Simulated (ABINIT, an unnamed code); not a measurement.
# Image-charge energy of a singly charged defect in two supercells of zinc-blende InF

A point defect computed with periodic boundary conditions is repeated in every supercell. If it is charged, its energy contains a spurious electrostatic part that falls only slowly with cell size. Before a supercell is chosen, we want to know how large this part is, and whether the volume alone is enough to estimate it. The host here is InF in the zinc-blende structure, a hypothetical crystal.

## From the lattice of charges to a sphere

A periodic array of charges $qe$ has a finite energy only if a uniform background neutralises it. We treat the defect as a point charge and the host as a uniform, linear dielectric. The interaction of the charge with its images and the background, per supercell of volume $V$, is then

$$E_{\text{int}}=-\frac{\alpha q^2e^2}{8\pi\varepsilon_0\varepsilon L},\qquad L=V^{1/3},$$

where $\alpha$ depends only on the shape of the lattice. Because the atoms relax, $\varepsilon$ is the static constant, which includes the response of the ions.

To estimate $\alpha$ we replace the supercell by a sphere of equal volume and radius $R$. The sphere is neutral and has no field outside, so spheres do not interact. In units of $e^2/4\pi\varepsilon_0\varepsilon$, the point charge and the background contribute $-\tfrac32q^2/R$, and the background with itself $+\tfrac35q^2/R$. The sum is $-\tfrac{9}{10}q^2/R$. We call its magnitude the image energy:

$$E=\frac{9}{10}\frac{q^2e^2}{4\pi\varepsilon_0\varepsilon R},\qquad \alpha_{\text{sphere}}=\frac95\left(\frac{4\pi}{3}\right)^{1/3}.$$

No lattice can exceed this $\alpha$. To see why, smear each point charge into a uniform ball of radius $R$. The total electrostatic energy of balls and background cannot be negative. It includes the self-energy of each ball, $\tfrac35q^2/R$. Smearing also weakens the attraction to the background, by $\tfrac{3}{10}q^2/R$, and cannot increase the repulsion between charges. The point-charge energy therefore cannot lie below $-\tfrac{9}{10}q^2/R$.

In an anisotropic host, scaling each principal axis by $1/\sqrt{\varepsilon_i}$ gives a vacuum problem on a deformed lattice, with the geometric mean of the $\varepsilon_i$ in place of $\varepsilon$. In cubic InF the three values are equal and the shape is unchanged.

## The two supercells

Edges and angles of the unit cell (from the cell):

| a (Å) | b (Å) | c (Å) | α (°) | β (°) | γ (°) |
| --- | --- | --- | --- | --- | --- |
| 4.044 | 4.044 | 4.044 | 60.00 | 60.00 | 60.00 |

| quantity | symbol | value | unit | origin |
| --- | --- | --- | --- | --- |
| size of the defect's charge | $q$ | 1 | e | chosen condition |
| volume of the unit cell | $V_0$ | 46.751 | Å³ | from the cell |
| atoms in it | $N_0$ | 2 | – | from the cell |
| cells in the 4×4×4 supercell | $n_1$ | 64 | – | chosen condition |
| cells in the 5×2×5 supercell | $n_2$ | 50 | – | chosen condition |
| static dielectric constant | $\varepsilon$ | 14.55 | – | computed [1] |

[1] Computed: ABINIT 10.8.3, DFT LDA, scalar-relativistic, plane waves, JTH PAW pseudopotentials.

Constants: $e^2/4\pi\varepsilon_0$ = 14.4 eV Å.

For the 4×4×4 supercell,

$$R_1=\left(\frac{3n_1V_0}{4\pi}\right)^{1/3}=\left(\frac{3\times64\times46.751\ \text{Å}^3}{4\pi}\right)^{1/3}=8.939\ \text{Å},$$

$$E_1=\frac{0.9\times1^2\times14.4\ \text{eV Å}}{14.55\times8.939\ \text{Å}}=0.09964\ \text{eV}.$$

For the 5×2×5 supercell,

$$R_2=\left(\frac{3\times50\times46.751\ \text{Å}^3}{4\pi}\right)^{1/3}=8.233\ \text{Å},$$

$$E_2=\frac{0.9\times1^2\times14.4\ \text{eV Å}}{14.55\times8.233\ \text{Å}}=0.1082\ \text{eV}.$$

At fixed shape $E\propto N^{-1/3}$, where $N$ is the number of atoms. We set a limit of 0.1 eV for the image energy. The number at which $E$ reaches it is

$$N_{0.1}=n_1N_0\left(\frac{E_1}{0.1\ \text{eV}}\right)^3=64\times2\times\left(\frac{0.09964}{0.1}\right)^3\approx130,$$

rounded to two figures. The 4×4×4 supercell, with 128 atoms, is already just below the limit. Halving the energy would take eight times as many atoms, roughly a thousand.

The image energy also shifts the defect level between charges $q$ and $q-1$. Since $E\propto q^2$, the uncorrected error $\delta\varepsilon$ (of the level, not of the dielectric constant) is

$$\delta\varepsilon=E_1\,\frac{2q-1}{q^2}=0.09964\ \text{eV}\times\frac{2\times1-1}{1^2}=0.0996\ \text{eV}.$$

The charged state comes out too stable, so a donor level lies too high and an acceptor level too low. Both look shallower than they should.

## Against the Ewald sum

The reference keeps the point charge and the dielectric but uses the true lattice, with the edges of the unit cell multiplied by 4, 4, 4 or 5, 2, 5. In the Ewald method each charge is screened by a Gaussian of opposite sign. The short-range remainder is summed over lattice vectors, and the compensating Gaussians over reciprocal vectors without the zero vector. The Gaussian self-energy is removed and the constant due to the background included. The result must not depend on the Gaussian width.

| quantity | this estimate | held against | unit | estimate less reference |
| --- | --- | --- | --- | --- |
| 4×4×4 supercell | 0.09964 | 0.09918 (a) | eV | +4.6×10⁻⁴ (+0.5 %) |
| 5×2×5 supercell | 0.1082 | 0.08449 (a) | eV | +0.0237 (+28 %) |

(a) Ewald sum for the lattice of the supercell with the full dielectric tensor.

For the 4×4×4 supercell the sphere is nearly exact, and its small excess has the sign the bound requires. This supercell repeats as a face-centred cubic lattice, whose Wigner–Seitz cell is close to a sphere.

For the 5×2×5 supercell the sphere is 28 % too high. Both calculations use the same dielectric response, so the miss is due to shape alone. The nearest images are only two unit-cell edges apart, about 8.1 Å, which is less than the radius of the equivalent sphere, and their mutual repulsion cancels part of the attraction to the background. The volume estimate even gets the order of the two supercells wrong. The volume alone is therefore enough for the compact supercell, but not for the flat one.

By the Ewald sum, then, the 5×2×5 supercell meets the 0.1 eV limit with only 100 atoms. This is no reason to prefer it: the defect's orbitals and strain field overlap more with the near images, and the electrostatic energy does not count that error. For a compact cell the answer remains about 130 atoms.

That count is less certain than the close agreement suggests, because the Ewald sum does not test $\varepsilon$. The energy varies as $1/\varepsilon$ and the atom count at fixed energy as $1/\varepsilon^3$, so a 10 % error in $\varepsilon$ moves the count by about 30 %. An error of that size is plausible for a static constant computed in the LDA. Semilocal functionals tend to overstate the electronic response, which would make the energies here too low, but the ionic part is sensitive to the cell volume and can err either way.

## The next calculation

The next step is a correction built from the defect's computed charge density and electrostatic potential. A charge of one sign spread around the site is attracted less by the background than a point charge, as in the smearing argument above. This adds a positive term in $1/L^3$ to the interaction energy and makes the image correction smaller than the point-charge value. The alignment of the potential with that of the perfect crystal also enters at order $1/L^3$, with a sign that depends on the defect.

Wall times in the study that this comes from, which may hold more runs than are used here (LDA, InF, 2 atoms), on shared hosts:

| program | run | k-mesh | cutoff | hardware | wall time |
| --- | --- | --- | --- | --- | --- |
| unnamed code | cell relaxation | 8×8×8 | 420 eV | 4 threads of Arm Neoverse V1 | 2 s |

Each time is that of one step. Some steps read the files of earlier runs, which need not all be listed here.
